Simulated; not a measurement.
# Simulated STM of Pd(211)

Wanted: filled- and empty-state images of Pd(211).

Method: plane-wave DFT, LDA, built-in PAW, in the first sound run; inputs show where later runs differ.

## Step 1: Starting point

The cell holds 12 atoms: 12 Pd. Its edges and angles: a = 2.751 Å, b = 6.738 Å, c = 25.734 Å, α = 90.0°, β = 90.0°, γ = 90.0°. Vacuum lies along c.

## Step 2: Relaxation

The structure is relaxed first, because levels and dipoles at a surface follow the positions of the outer atoms.

The input, input.yaml:

```yaml
crystal:
  lattice:
    - [2.75064538, 0.0, 0.0]
    - [0.0, 6.73767764, 0.0]
    - [0.0, 0.0, 25.7344721745]
  atoms:
    - { symbol: Pd, position: [0.5, 0.0, 0.3302962634] }
    - { symbol: Pd, position: [0.0, 0.66666667, 0.3611514882] }
    - { symbol: Pd, position: [0.5, 0.33333333, 0.3920067131] }
    - { symbol: Pd, position: [0.0, 0.0, 0.4228619379] }
    - { symbol: Pd, position: [0.5, 0.66666667, 0.4537171627] }
    - { symbol: Pd, position: [0.0, 0.33333333, 0.4845723876] }
    - { symbol: Pd, position: [0.5, 0.0, 0.5154276124] }
    - { symbol: Pd, position: [0.0, 0.66666667, 0.5462828373] }
    - { symbol: Pd, position: [0.5, 0.33333333, 0.5771380621] }
    - { symbol: Pd, position: [0.0, 0.0, 0.6079932869] }
    - { symbol: Pd, position: [0.5, 0.66666667, 0.6388485118] }
    - { symbol: Pd, position: [0.0, 0.33333333, 0.6697037366] }
kpoints:
  mp_grid: { grid: [10, 4, 1] }
hamiltonian:
  xc: lda
scf:
  occupations: { method: fermi_dirac, width: 0.1 }
  convergence: { dr2_threshold: 1.0e-08 }
efield:
  axis: 3
  dipole_correction: true
  ramp_position: 0.97
  ramp_width: 0.06
relax:
  f_tol: 0.015
  max_steps: 90
  constraints: [{ sites: [0, 1, 2, 3] }]
output:
  write_potential: true
  write_density: true
  volumetric_format: npy
```

On the command line:

```
$ dft run input.yaml --threads 4 --pin off --max-ram 6144MiB --backend cpu --events-out ev --progress --plain --runs-dir out
```

Numbers of over 12 decimals in the logs are rounded to 6 here.

What it wrote:

```text
Engine: dft, x86_64-unknown-linux-gnu
Pseudopotentials: kind: paw
Pseudopotential: Pd, paw, valence charge 18, recommended cutoff 420 eV (normal), Pd.paw
Functional definition: SPW92
  exchange = slater_x
  correlation = pw_c
Crystal: 12 atoms, lattice volume = 476.936 Å³
Basis set: ecut = 420 eV, 9365 PW (Γ)
Bands: 130, of which v1, the nominal top of the filled ones, is band 108 counted from 1 (107 counted from 0)
Symmetry: 2 space group operations
k-points: 18 of 40 (time reversal used)
Non-local potential: Pd, projectors of the file, l = 0: 2, l = 1: 2, l = 2: 2, l = 3: 1
PAW form: soft (Blöchl's): semilocal exchange-correlation on the pseudo side does not see the compensation charge
PAW frozen core: Pd, regenerated for the run's functional, and the local potential with it (the file was generated under x = pbe(κ = 0.804, μ = 0.219515), c = pbe(β = 0.066725))
PAW one-centre angular grid: Pd, 590 points (default); XC on 64 Gauss nodes
Initial density: superposition of atomic densities (neutral atoms: chi_scale 0, normalization atom), corrected by the library's trained network
Initial wavefunctions: pseudopotential atomic-orbital guess
Functional: x = slater, c = lda
SCF iter   1: F=—  HF=-82130.265940 eV  |F-HF|=—  |Δ(HF+E_count)|=         —  Δρ=1.26e-2  dr2=3.74e0  ethr=1.77e-3  p=0.000 e·Å  D=2.97e-10 V/Å  ΔV_dip=-0.00 eV  dr2_dipole=5.22e-8  V_vac-E_F(+/−)=4.89/4.89 eV  ⟨swp⟩=7.4  Hψ=9860  notcnv=0  defer=88
efield: sawtooth ramp at fractional position 0.9700 (set: `efield.ramp_position`, or a place that a band, a saddle search or an elastic batch's reference lends), width 0.0600; the density the first Hamiltonian is built on has a dipole p = 0.000 e·Å; the dipole correction subtracts the counter field D = 2.97e-10 V/Å, which shifts the + side's vacuum level by -0.00 eV against the − side's; the planar-averaged density in the ramp window peaks in size at 5.1e-6 e/Å³
preconditioner: auto → LDOS  [metal: Δε(μ)=0.007 eV  Ē_g=6.849 eV  σ=0.100 eV  W_gap=0.02  n_scr=92 (ndim 8)  ℏωp=18.6 eV  f_vac=0.579  D(μ)=24.36/eV (n_scr^D=248)  β→1.0]
SCF iter   2: F=—  HF=-82130.223412 eV  |F-HF|=—  |Δ(HF+E_count)|=   4.25e-2  Δρ=1.11e-2  dr2=6.74e-1  ethr=1.73e-3  p=0.000 e·Å  D=4.07e-6 V/Å  ΔV_dip=-0.00 eV  dr2_dipole=1.86e-9  V_vac-E_F(+/−)=5.34/5.34 eV  ⟨swp⟩=2.7  Hψ=3880  notcnv=0  defer=153
SCF iter   3: F=—  HF=-82130.108427 eV  |F-HF|=—  |Δ(HF+E_count)|=   1.15e-1  Δρ=2.96e-3  dr2=1.85e-1  ethr=3.12e-4  p=0.000 e·Å  D=1.92e-6 V/Å  ΔV_dip=-0.00 eV  dr2_dipole=7.95e-10  V_vac-E_F(+/−)=5.27/5.27 eV  ⟨swp⟩=2.0  Hψ=3443  notcnv=0  defer=153
SCF iter   4: F=—  HF=-82130.105367 eV  |F-HF|=—  |Δ(HF+E_count)|=   3.06e-3  Δρ=9.04e-4  dr2=1.24e-2  ethr=8.57e-5  p=-0.000 e·Å  D=-2.63e-7 V/Å  ΔV_dip=0.00 eV  dr2_dipole=8.67e-10  V_vac-E_F(+/−)=5.31/5.31 eV  ⟨swp⟩=1.6  Hψ=2400  notcnv=0  defer=152
SCF iter   5: F=—  HF=-82130.104138 eV  |F-HF|=—  |Δ(HF+E_count)|=   1.23e-3  Δρ=4.52e-4  dr2=1.10e-3  ethr=5.74e-6  p=-0.000 e·Å  D=-6.75e-8 V/Å  ΔV_dip=0.00 eV  dr2_dipole=6.43e-10  V_vac-E_F(+/−)=5.34/5.34 eV  ⟨swp⟩=2.0  Hψ=3204  notcnv=0  defer=152
SCF iter   6: F=—  HF=-82130.104546 eV  |F-HF|=—  |Δ(HF+E_count)|=   4.08e-4  Δρ=1.51e-4  dr2=1.85e-4  ethr=5.10e-7  p=-0.000 e·Å  D=-9.98e-8 V/Å  ΔV_dip=0.00 eV  dr2_dipole=1.09e-10  V_vac-E_F(+/−)=5.34/5.34 eV  ⟨swp⟩=2.1  Hψ=3276  notcnv=0  defer=152
SCF iter   7: F=—  HF=-82130.104544 eV  |F-HF|=—  |Δ(HF+E_count)|=   2.29e-6  Δρ=6.82e-5  dr2=4.85e-5  ethr=8.54e-8  p=0.000 e·Å  D=1.69e-8 V/Å  ΔV_dip=-0.00 eV  dr2_dipole=1.31e-11  V_vac-E_F(+/−)=5.34/5.34 eV  ⟨swp⟩=2.0  Hψ=3128  notcnv=0  defer=152
SCF iter   8: F=—  HF=-82130.104554 eV  |F-HF|=—  |Δ(HF+E_count)|=   9.95e-6  Δρ=3.98e-5  dr2=1.52e-5  ethr=2.25e-8  p=-0.000 e·Å  D=-4.55e-8 V/Å  ΔV_dip=0.00 eV  dr2_dipole=4.68e-12  V_vac-E_F(+/−)=5.34/5.34 eV  ⟨swp⟩=2.2  Hψ=3163  notcnv=0  defer=152
SCF iter   9: F=—  HF=-82130.104255 eV  |F-HF|=—  |Δ(HF+E_count)|=   2.99e-4  Δρ=1.36e-5  dr2=1.63e-6  ethr=7.04e-9  p=0.000 e·Å  D=1.86e-8 V/Å  ΔV_dip=-0.00 eV  dr2_dipole=3.97e-12  V_vac-E_F(+/−)=5.34/5.34 eV  ⟨swp⟩=2.0  Hψ=3260  notcnv=0  defer=152
SCF iter  10: F=—  HF=-82130.104256 eV  |F-HF|=—  |Δ(HF+E_count)|=   8.52e-7  Δρ=5.13e-6  dr2=2.22e-7  ethr=7.55e-10  p=0.000 e·Å  D=4.14e-9 V/Å  ΔV_dip=-0.00 eV  dr2_dipole=4.17e-13  V_vac-E_F(+/−)=5.34/5.34 eV  ⟨swp⟩=2.3  Hψ=3360  notcnv=0  defer=152
SCF iter  11: F=—  HF=-82130.104256 eV  |F-HF|=—  |Δ(HF+E_count)|=   1.88e-7  Δρ=2.76e-6  dr2=7.38e-8  ethr=1.03e-10  p=0.000 e·Å  D=6.52e-9 V/Å  ΔV_dip=-0.00 eV  dr2_dipole=1.01e-14  V_vac-E_F(+/−)=5.34/5.34 eV  ⟨swp⟩=2.3  Hψ=3218  notcnv=0  defer=152
SCF iter  12: F=—  HF=-82130.104256 eV  |F-HF|=—  |Δ(HF+E_count)|=   3.91e-8  Δρ=1.35e-6  dr2=2.33e-8  ethr=3.42e-11  p=-0.000 e·Å  D=-3.83e-10 V/Å  ΔV_dip=0.00 eV  dr2_dipole=1.18e-15  V_vac-E_F(+/−)=5.34/5.34 eV  ⟨swp⟩=2.3  Hψ=3232  notcnv=0  defer=152
SCF iter  13: F=-82130.104256 eV  HF=-82130.104256 eV  |F-HF|=7.42e-10  |Δ(HF+E_count)|=   7.33e-9  Δρ=8.01e-7  dr2=7.14e-9  ethr=4.63e-12  p=0.000 e·Å  D=3.16e-10 V/Å  ΔV_dip=-0.00 eV  dr2_dipole=2.66e-15  V_vac-E_F(+/−)=5.34/5.34 eV  ⟨swp⟩=8.3  Hψ=13560  notcnv=0
SCF 1 converged in 13 iterations: F = -82130.104256 eV  dr2 = 7.14e-9
  greatest PAW one-centre occupation: 0.998 electrons in one spin orbital (limit 2), on the Pd atom at site 0 (counted from 0), in its partial waves of l = 0
relax step   1: F+E_penalty+E_count = -82130.10425623 eV  Δ(F+E_penalty+E_count) = +0.000e0 eV  max|allowed force component| = 9.389e-1 eV/Å  Δτ_max = 0.0000 Å  (13 SCF iters, accepted)
Initial density: handed on by an earlier stage of this run
Initial wavefunctions: those handed on with the density
iter 1 solved again at ethr=2.87e-3 eV; its pass at ethr=3.10e-3 eV (dr2=6.20e0 eV) is discarded
SCF iter   1: F=—  HF=-82130.394053 eV  |F-HF|=—  |Δ(HF+E_count)|=         —  Δρ=1.50e-2  dr2=5.22e0  ethr=2.87e-3  p=0.000 e·Å  D=3.98e-8 V/Å  ΔV_dip=-0.00 eV  dr2_dipole=1.59e0  V_vac-E_F(+/−)=5.29/5.29 eV  ⟨swp⟩=1.0  Hψ=8482  notcnv=0  defer=150
efield: sawtooth ramp at fractional position 0.9700 (set: `efield.ramp_position`, or a place that a band, a saddle search or an elastic batch's reference lends), width 0.0600; the density the first Hamiltonian is built on has a dipole p = 0.000 e·Å; the dipole correction subtracts the counter field D = 3.98e-8 V/Å, which shifts the + side's vacuum level by -0.00 eV against the − side's; the planar-averaged density in the ramp window peaks in size at 6.0e-7 e/Å³
[...]
relax step   4: F+E_penalty+E_count = -82130.29137689 eV  Δ(F+E_penalty+E_count) = -2.384e-3 eV  max|allowed force component| = 7.115e-2 eV/Å  Δτ_max = 0.1614 Å  (13 SCF iters, accepted)
SCF iter   1: F=—  HF=-82130.301790 eV  |F-HF|=—  |Δ(HF+E_count)|=         —  Δρ=2.64e-3  dr2=2.32e-2  ethr=2.23e-4  p=-0.007 e·Å  D=-2.56e-3 V/Å  ΔV_dip=0.07 eV  dr2_dipole=2.53e-3  V_vac-E_F(+/−)=5.38/5.31 eV  ⟨swp⟩=3.4  Hψ=4391  notcnv=0  defer=156
efield: sawtooth ramp at fractional position 0.9700 (set: `efield.ramp_position`, or a place that a band, a saddle search or an elastic batch's reference lends), width 0.0600; the density the first Hamiltonian is built on has a dipole p = -0.007 e·Å; the dipole correction subtracts the counter field D = -2.56e-3 V/Å, which shifts the + side's vacuum level by +0.07 eV against the − side's; the planar-averaged density in the ramp window peaks in size at 2.8e-6 e/Å³
preconditioner: auto → LDOS  [metal: Δε(μ)=0.006 eV  Ē_g=7.208 eV  σ=0.100 eV  W_gap=0.01  n_scr=92 (ndim 8)  ℏωp=18.6 eV  f_vac=0.588  D(μ)=23.62/eV (n_scr^D=228)  β→1.0]
SCF iter   2: F=—  HF=-82130.296552 eV  |F-HF|=—  |Δ(HF+E_count)|=   5.24e-3  Δρ=1.06e-3  dr2=6.81e-3  ethr=1.07e-5  p=-0.006 e·Å  D=-2.36e-3 V/Å  ΔV_dip=0.06 eV  dr2_dipole=3.45e-5  V_vac-E_F(+/−)=5.38/5.32 eV  ⟨swp⟩=3.1  Hψ=5079  notcnv=0  defer=155
SCF iter   3: F=—  HF=-82130.294350 eV  |F-HF|=—  |Δ(HF+E_count)|=   2.20e-3  Δρ=3.59e-4  dr2=8.46e-4  ethr=3.15e-6  p=-0.006 e·Å  D=-2.31e-3 V/Å  ΔV_dip=0.06 eV  dr2_dipole=9.18e-7  V_vac-E_F(+/−)=5.38/5.32 eV  ⟨swp⟩=2.7  Hψ=4041  notcnv=0  defer=155
SCF iter   4: F=—  HF=-82130.294127 eV  |F-HF|=—  |Δ(HF+E_count)|=   2.23e-4  Δρ=9.26e-5  dr2=7.81e-5  ethr=3.92e-7  p=-0.007 e·Å  D=-2.48e-3 V/Å  ΔV_dip=0.06 eV  dr2_dipole=3.68e-7  V_vac-E_F(+/−)=5.38/5.32 eV  ⟨swp⟩=2.8  Hψ=4095  notcnv=0  defer=155
SCF iter   5: F=—  HF=-82130.294129 eV  |F-HF|=—  |Δ(HF+E_count)|=   2.37e-6  Δρ=4.04e-5  dr2=1.63e-5  ethr=3.61e-8  p=-0.007 e·Å  D=-2.47e-3 V/Å  ΔV_dip=0.06 eV  dr2_dipole=6.12e-7  V_vac-E_F(+/−)=5.38/5.32 eV  ⟨swp⟩=2.6  Hψ=3637  notcnv=0  defer=155
SCF iter   6: F=—  HF=-82130.293827 eV  |F-HF|=—  |Δ(HF+E_count)|=   3.02e-4  Δρ=2.29e-5  dr2=5.69e-6  ethr=7.52e-9  p=-0.007 e·Å  D=-2.49e-3 V/Å  ΔV_dip=0.06 eV  dr2_dipole=1.23e-7  V_vac-E_F(+/−)=5.38/5.32 eV  ⟨swp⟩=1.7  Hψ=2548  notcnv=0  defer=155
SCF iter   7: F=—  HF=-82130.293827 eV  |F-HF|=—  |Δ(HF+E_count)|=   4.88e-7  Δρ=1.14e-5  dr2=1.26e-6  ethr=2.63e-9  p=-0.007 e·Å  D=-2.50e-3 V/Å  ΔV_dip=0.06 eV  dr2_dipole=9.48e-9  V_vac-E_F(+/−)=5.38/5.32 eV  ⟨swp⟩=1.9  Hψ=2987  notcnv=0  defer=155
SCF iter   8: F=—  HF=-82130.293828 eV  |F-HF|=—  |Δ(HF+E_count)|=   2.52e-7  Δρ=3.34e-6  dr2=1.38e-7  ethr=5.83e-10  p=-0.007 e·Å  D=-2.50e-3 V/Å  ΔV_dip=0.06 eV  dr2_dipole=1.50e-8  V_vac-E_F(+/−)=5.38/5.32 eV  ⟨swp⟩=1.7  Hψ=2439  notcnv=0  defer=155
SCF iter   9: F=—  HF=-82130.293828 eV  |F-HF|=—  |Δ(HF+E_count)|=   5.12e-8  Δρ=1.65e-6  dr2=4.49e-8  ethr=6.37e-11  p=-0.007 e·Å  D=-2.50e-3 V/Å  ΔV_dip=0.06 eV  dr2_dipole=7.91e-9  V_vac-E_F(+/−)=5.38/5.32 eV  ⟨swp⟩=1.8  Hψ=2771  notcnv=0  defer=155
SCF iter  10: F=-82130.293828 eV  HF=-82130.293828 eV  |F-HF|=1.35e-9  |Δ(HF+E_count)|=   1.80e-8  Δρ=7.54e-7  dr2=6.18e-9  ethr=4.63e-12  p=-0.007 e·Å  D=-2.50e-3 V/Å  ΔV_dip=0.06 eV  dr2_dipole=1.29e-11  V_vac-E_F(+/−)=5.38/5.32 eV  ⟨swp⟩=7.9  Hψ=15336  notcnv=0
SCF 5 converged in 10 iterations: F = -82130.293828 eV  dr2 = 6.18e-9
relax step   5: F+E_penalty+E_count = -82130.29382759 eV  Δ(F+E_penalty+E_count) = -2.451e-3 eV  max|allowed force component| = 5.145e-3 eV/Å  Δτ_max = 0.0384 Å  (10 SCF iters, accepted)
NSCF: frozen V_eff on 18 k-points
the band table was solved once a step of the walk had ended and its energy, with any forces and stress, was formed, with the checks that follow a solve (11681 applications of the Hamiltonian). They found nothing against the state; the energy, forces and stress were not computed again (output.eigenvalues in the input reference)
WARN: The output density's exchange-correlation potential varies sharply where the density is thin. Do not read a vacuum level from v_tot or v_xc, or from such a field of the output density. On a cell that repeats whose density bears no net charge and no dipole along the vacuum's axis use v_es (v_loc + v_h of the components); under efield.dipole_correction with no amplitude use v_es + v_field, which holds any externa [...]
SCF converged after 10 iterations
Free energy (F): -82130.293828 eV
Harris-Foulkes:  -82130.293828 eV  (|F-HF|=1.35e-9)
Internal energy: -82129.542336 eV  (E = F + TS)
E sigma→0 (E₀):  -82129.918082 eV
Entropy (-TS):   -0.751491 eV (-62.624 meV/atom)
Fermi energy:    3.879352 eV
Dipole field:    D = -0.002501 V/Å  (p = -0.006591 e·Å, saw-weighted, corrected)
Work function:   Φ+ = 5.3800 eV   Φ− = 5.3156 eV
Levels:          The Fermi level and band energies are counted from a zero that moves with the ramp; work functions are not
--- Per-component energies (eV) ---
  E_band       = -5051.963416
  E_kinetic    = 6162.163376
  E_local      = -422112.296149  (includes V_loc(G=0)·N_el)
  E_nonlocal   = 2678.754923
  E_hartree    = 207366.979918
  E_xc         = -2006.255901
  E_vxc        = -2528.268184  (∫ρ·V_xc dr)
  E_paw        = -43475.766512  (= ΣΔE_a)
  E_vpaw       = -3986.231239  (= ΣTr[D̂ρ^β])
  E_aug_tail   = 0.002505  (compensation charges beyond the density's cutoff)
  E_efield     = 0.000008  (sawtooth field / dipole correction)
  E_vefield    = -0.049391  (∫n·V_field dr)
  E_ewald      = 169248.706689
  E_core_change = 8.168805  (= ΣΔE_core)
  E_smearing   = -0.751491  (= −TS)
  E_closure    = -0.000000  (closes the sum)
  Σ components = -82130.293828   (vs F -82130.293828, Δ=0.00e0)
--- Forces (eV/Å), atoms counted from 1 ---
  atom   1  Pd     0.00000000    -0.17713087     0.93215226
  atom   2  Pd     0.00000000     0.08814246     0.09929545
  atom   3  Pd     0.00000000    -0.01195418    -0.61427750
  atom   4  Pd     0.00000000     0.10591592    -0.41968947
  atom   5  Pd     0.00000000     0.00500631     0.00016268
  atom   6  Pd     0.00000000     0.00018835     0.00042066
  atom   7  Pd     0.00000000    -0.00435281     0.00215923
  atom   8  Pd     0.00000000     0.00219140     0.00412075
  atom   9  Pd     0.00000000     0.00121366     0.00480220
  atom  10  Pd     0.00000000    -0.00080691    -0.00118393
  atom  11  Pd     0.00000000    -0.00514533    -0.00429970
  atom  12  Pd     0.00000000    -0.00331256    -0.00348151
  max |Σ_I F_I| component: 1.81e-4 eV/Å
--- Band table (eV; the first three rows and the last of 18) ---
  k-point 0: bands = [... 104 lower, 3.4608, 3.5727, 3.7608, 3.8355, 3.8520, 3.9208, 3.9684, 4.0338, ... 18 higher]
  k-point 1: bands = [... 104 lower, 3.4467, 3.5236, 3.5256, 3.6443, 3.8209, 3.8648, 3.9452, 4.0014, ... 18 higher]
  k-point 2: bands = [... 104 lower, 3.4160, 3.4807, 3.6174, 3.6784, 3.7253, 3.8198, 3.8617, 3.9115, ... 18 higher]
  k-point 17: bands = [... 104 lower, 3.9671, 3.9723, 4.0542, 4.0962, 5.5380, 5.5461, 6.3575, 6.3588, ... 18 higher]
--- Relaxed structure (5 steps of the walk, 5 accepted, 0 SCFs on fresh bases) ---
  F+E_penalty+E_count = -82130.29382759 eV   max|allowed force component| = 5.145e-3 eV/Å
  atoms:
    - { symbol: Pd, position: [0.5, 0.0, 0.3302962634] }
    - { symbol: Pd, position: [0.0, 0.66666667, 0.361151] }
    - { symbol: Pd, position: [0.5, 0.333333, 0.3920067131] }
    - { symbol: Pd, position: [0.0, 0.0, 0.422862] }
    - { symbol: Pd, position: [0.5, 0.667428, 0.451704] }
    - { symbol: Pd, position: [0.0, 0.336396, 0.481727] }
    - { symbol: Pd, position: [0.5, 0.00588431, 0.512992] }
    - { symbol: Pd, position: [0.0, 0.678477, 0.541424] }
    - { symbol: Pd, position: [0.5, 0.344088, 0.569812] }
    - { symbol: Pd, position: [0.0, 0.017961, 0.605805] }
    - { symbol: Pd, position: [0.5, 0.691238, 0.630959] }
    - { symbol: Pd, position: [0.0, 0.366208, 0.656607] }
```

Wall time 1.8 min (4 threads of Intel Xeon Platinum 8488C (Sapphire Rapids), shared host); peak memory 1.8 GiB.

Step by step:

```csv
step,energy less that of the first step (eV),largest force component (eV/Å)
1,0.0000,0.9389
2,-0.1376,0.3958
3,-0.1847,0.0523
4,-0.1871,0.0711
5,-0.1896,0.0051
```

Forces are held to the 2 operations that the run works with; a distortion that breaks them can't arise in this run.

The atoms that moved most (Å):

```
atom     dx     dy      dz  length
Pd12  0.000  0.221  -0.337   0.403
Pd11  0.000  0.166  -0.203   0.262
 Pd9  0.000  0.072  -0.189   0.202
 Pd8  0.000  0.080  -0.125   0.148
Pd10  0.000  0.121  -0.056   0.133
 Pd6  0.000  0.021  -0.073   0.076
 Pd7  0.000  0.040  -0.063   0.074
 Pd5  0.000  0.005  -0.052   0.052
```

This step gave:

```yaml
energy_at_zero_smearing: -82129.9181 eV
work_function_upper_face: 5.380 eV
work_function_lower_face: 5.316 eV
dipole_along_the_normal: -0.006591 e·Å
step_between_the_vacuum_levels: 0.06435 eV
```

The relaxation took 5 steps and lowered the energy by 0.19 eV; the largest force on the free atoms ends at 0.0051 eV/Å.

The work function of the upper face is 5.38 eV.

[end of part 1 of 3]

[Logs are printed without paths, hosts, clocks, repeated set-up lines and the standing remarks that a program may print on its own settings, such as how far it seeks lower states.]

[Hosts, paths, dates, database ids (printed as entryN), source tags and the programs' standing remarks are cut or masked in the printed files.]
